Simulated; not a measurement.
# Simulated STM of Rh(110)-(1x2)-H, top site, part 4 of 4

What would an STM show on Rh(110)-(1x2)-H, top site at several biases?

Plane-wave DFT, PBEsol, built-in PAW (the session's first sound run).

So far, work function, upper face (eV): step 2 (relaxing the slab, PBEsol) 5.30; step 3 (images and spectra, PBEsol) 5.31; step 4 (another functional: hamiltonian.xc = "lda") 5.51; step 5 (another functional: hamiltonian.xc = "pbe") 5.26.

### Step 6. A changed input

This step: plane-wave DFT, PBEsol, built-in PAW; Tersoff-Hamann images.

A run with a changed input: it repeats the earlier run that gave the images with kpoints.mp_grid.grid from [8, 22, 1] to [2, 6, 1]; its output block differs too.

Input file input.yaml:

```yaml
crystal:
  lattice:
    - [7.6, 0.0, 0.0]
    - [0.0, 2.6870057685, 0.0]
    - [0.0, 0.0, 24.1382722887]
  atoms:
    - { symbol: Rh, position: [0.0, 0.0, 0.3521378787] }
    - { symbol: Rh, position: [0.5, 0.0, 0.3521378787] }
    - { symbol: Rh, position: [0.25, 0.5, 0.4077964971] }
    - { symbol: Rh, position: [0.75, 0.5, 0.4077964971] }
    - { symbol: Rh, position: [0.0, 0.0, 0.4588757428] }
    - { symbol: Rh, position: [0.5, 0.0, 0.4606689469] }
    - { symbol: Rh, position: [0.2436572436, 0.5, 0.5202398217] }
    - { symbol: Rh, position: [0.7563427564, 0.5, 0.5202398217] }
    - { symbol: Rh, position: [0.0, 0.0, 0.5718765194] }
    - { symbol: Rh, position: [0.5, 0.0, 0.5662152326] }
    - { symbol: H, position: [0.0, 0.0, 0.636997578] }
kpoints:
  mp_grid: { grid: [2, 6, 1] }
hamiltonian:
  xc: pbesol
scf:
  occupations: { method: fermi_dirac, width: 0.05 }
  convergence: { dr2_threshold: 1.0e-09 }
  n_extra_bands: 23
efield:
  axis: 3
  dipole_correction: true
  ramp_position: 0.97
  ramp_width: 0.06
output:
  band_densities: [{ e_range: [-0.5, 0] }, { e_range: [0, 0.5] }]
  write_potential: true
  write_density: true
  volumetric_format: npy
basis:
  ecutwfc: "600 eV"
```

Started as:

```console
$ dft run input.yaml --threads 4 --pin off --max-ram 6144MiB --backend cpu --events-out ev --progress --plain --runs-dir out
```

Numbers of over 12 decimals in the logs are rounded to 6 here.

Output:

```text
[...]
Crystal: 11 atoms, lattice volume = 492.934 Å³
Basis set: ecut = 600 eV, 16473 PW (Γ)
Bands: 109, of which v1, the nominal top of the filled ones, is band 86 counted from 1 (85 counted from 0)
Symmetry: 4 space group operations
[...]
k-points: 8 of 12
[...]
SCF iter   1: F=—  HF=-63395.777059 eV  |F-HF|=—  |Δ(HF+E_count)|=         —  Δρ=1.44e-2  dr2=4.23e0  ethr=1.77e-3  p=-0.041 e·Å  D=-1.52e-2 V/Å  ΔV_dip=0.37 eV  dr2_dipole=1.01e0  V_vac-E_F(+/−)=4.96/4.60 eV  ⟨swp⟩=9.1  Hψ=3903  notcnv=0  defer=27
[...]
SCF iter  15: F=-63395.671419 eV  HF=-63395.671419 eV  |F-HF|=2.24e-9  |Δ(HF+E_count)|=   3.60e-9  Δρ=1.61e-7  dr2=1.56e-10  ethr=1.00e-12  p=-0.063 e·Å  D=-2.31e-2 V/Å  ΔV_dip=0.56 eV  dr2_dipole=3.61e-14  V_vac-E_F(+/−)=5.35/4.79 eV  ⟨swp⟩=18.6  Hψ=3014  notcnv=0
SCF 1 converged in 15 iterations: F = -63395.671419 eV  dr2 = 1.56e-10
[...]
SCF converged after 15 iterations
Free energy (F): -63395.671419 eV
[...]
Internal energy: -63395.470211 eV  (E = F + TS)
E sigma→0 (E₀):  -63395.570815 eV
Entropy (-TS):   -0.201209 eV (-18.292 meV/atom)
Fermi energy:    2.545184 eV
Dipole field:    D = -0.023083 V/Å  (p = -0.062880 e·Å, saw-weighted, corrected)
Work function:   Φ+ = 5.3487 eV   Φ− = 4.7915 eV
[...]
--- Band table (eV; the first three rows and the last of 8) ---
  k-point 0: bands = [... 82 lower, 2.1114, 2.3190, 2.4301, 2.5492, 2.6145, 2.8410, 2.9240, 2.9359, ... 19 higher]
  k-point 1: bands = [... 82 lower, 1.9909, 2.0761, 2.0929, 2.1987, 2.3353, 2.3814, 2.5094, 2.7851, ... 19 higher]
  k-point 2: bands = [... 82 lower, 2.2576, 2.3252, 2.4875, 2.5401, 2.6759, 2.8548, 2.9085, 2.9754, ... 19 higher]
  k-point 7: bands = [... 82 lower, 2.5657, 2.7647, 3.0341, 3.2897, 3.3219, 3.3628, 3.3732, 3.4391, ... 19 higher]
--- Band densities, each state counted as filled ---
  window                                       electrons  max residual (eV)  cut levels
  e_range: [-0.5, 0]                            9.666667             2.9e-6           0
  e_range: [0, 0.5]                             8.833333             6.2e-5           0
```

Elapsed: 26 s, on 4 threads of Arm Neoverse V2, shared host; peak memory 2.1 GiB.

```csv
quantity,this run,earlier run,difference
"work function, upper face (eV)",5.349,5.308,0.040
"work function, lower face (eV)",4.791,4.714,0.077
dipole along the normal (e·Å),-0.06288,-0.06703,0.0042
decay constant at -0.5 V (Å⁻¹),1.359,1.341,0.019
"corrugation at -0.5 V, setpoint from 3 Å (Å)",0.3747,0.5526,-0.18
decay constant at +0.5 V (Å⁻¹),1.196,1.206,-0.0099
"corrugation at +0.5 V, setpoint from 3 Å (Å)",0.5157,0.4325,0.083
```

What moves beyond 0.01 in its unit (for the dipole 0.5 % and 5e-5 e·Å, for corrugations under 0.1 Å a tenth of their size): corrugation at -0.5 V, setpoint from 3 Å (-0.178 Å), dipole along the normal (+0.00415 e·Å), corrugation at +0.5 V, setpoint from 3 Å (+0.0831 Å), work function, lower face (+0.0772 eV) and work function, upper face (+0.0405 eV), among others.

The change shows in the results, which are not taken further.

### Step 7. Varying the input

An input spoilt on purpose, to show how the run answers: it repeats the earlier run that gave the images with efield.amplitude to 0 and efield.dipole_correction from true to false, and scf.max_iter set to 50; its output block differs too.

input.yaml, as its differences from that of step 6:

```diff
@@ -18,3 +18,3 @@
 kpoints:
-  mp_grid: { grid: [2, 6, 1] }
+  mp_grid: { grid: [8, 22, 1] }
 hamiltonian:
@@ -25,7 +25,9 @@
   n_extra_bands: 23
+  max_iter: 50
 efield:
   axis: 3
-  dipole_correction: true
+  dipole_correction: false
   ramp_position: 0.97
   ramp_width: 0.06
+  amplitude: 0
 output:
```

Output:

```text
Error: invalid value for `efield.amplitude`: is zero with dipole_correction: false — the section would apply nothing; set a non-zero amplitude, enable dipole_correction, or remove the block
```

Run time: 0.03 s. Hardware: 4 threads; peak memory 0.029 GiB.

The program refused the input before any cycle.

The program's message: “Error: invalid value for `efield.amplitude`: is zero with dipole_correction: false — the section would apply nothing; set a non-zero amplitude, enable dipole_correction, or remove the block”

The fault put into the input: a field block that applies nothing.

### Step 8. What came out

| Item | Value |
| --- | --- |
| work function | 5.31 eV |
| filled states, sample bias -0.1 V, setpoint the mean density at 3 Å | corrugation 0.51 Å, highest over H |
| filled states, sample bias -0.1 V, setpoint the mean density at 4.5 Å | corrugation 0.32 Å, highest over H |
| filled states, sample bias -0.5 V, setpoint the mean density at 3 Å | corrugation 0.55 Å, highest over H |
| filled states, sample bias -0.5 V, setpoint the mean density at 4.5 Å | corrugation 0.39 Å, highest over H |
| filled states, sample bias -1 V, setpoint the mean density at 3 Å | corrugation 0.49 Å, highest over H |
| filled states, sample bias -1 V, setpoint the mean density at 4.5 Å | corrugation 0.33 Å, highest over H |
| empty states, sample bias +0.1 V, setpoint the mean density at 3 Å | corrugation 0.73 Å, highest over H |
| empty states, sample bias +0.1 V, setpoint the mean density at 4.5 Å | corrugation 0.57 Å, highest over H |
| empty states, sample bias +0.5 V, setpoint the mean density at 3 Å | corrugation 0.43 Å, highest over H |
| empty states, sample bias +0.5 V, setpoint the mean density at 4.5 Å | corrugation 0.30 Å, highest over H |
| empty states, sample bias +1 V, setpoint the mean density at 3 Å | corrugation 0.29 Å, highest over H |
| empty states, sample bias +1 V, setpoint the mean density at 4.5 Å | corrugation 0.13 Å, highest over H |

What this shows: The bright spots lie over H in the filled states and over H in the empty states, with corrugations from 0.13 to 0.73 Å. Between 3 and 5 Å the density falls as exp(−2κz) with κ from 1.20 to 1.39 Å⁻¹, so the current drops by a factor of 11 to 16 per ångström. Windows of 0.1 eV or less hold few states of the mesh, so their images are sensitive to sampling. The Tersoff-Hamann model takes an s-wave tip and leaves out forces between tip and sample. The in-plane cell was held at the value typed in, not relaxed. Spin-orbit coupling is left out, which matters for the bands of elements this heavy.

[Logs are printed without paths, hosts, clocks, repeated set-up lines and the standing remarks that a program may print on its own settings, such as how far it seeks lower states.]

[Hosts, paths, dates, database ids (printed as entryN), source tags and the programs' standing remarks are cut or masked in the printed files.]
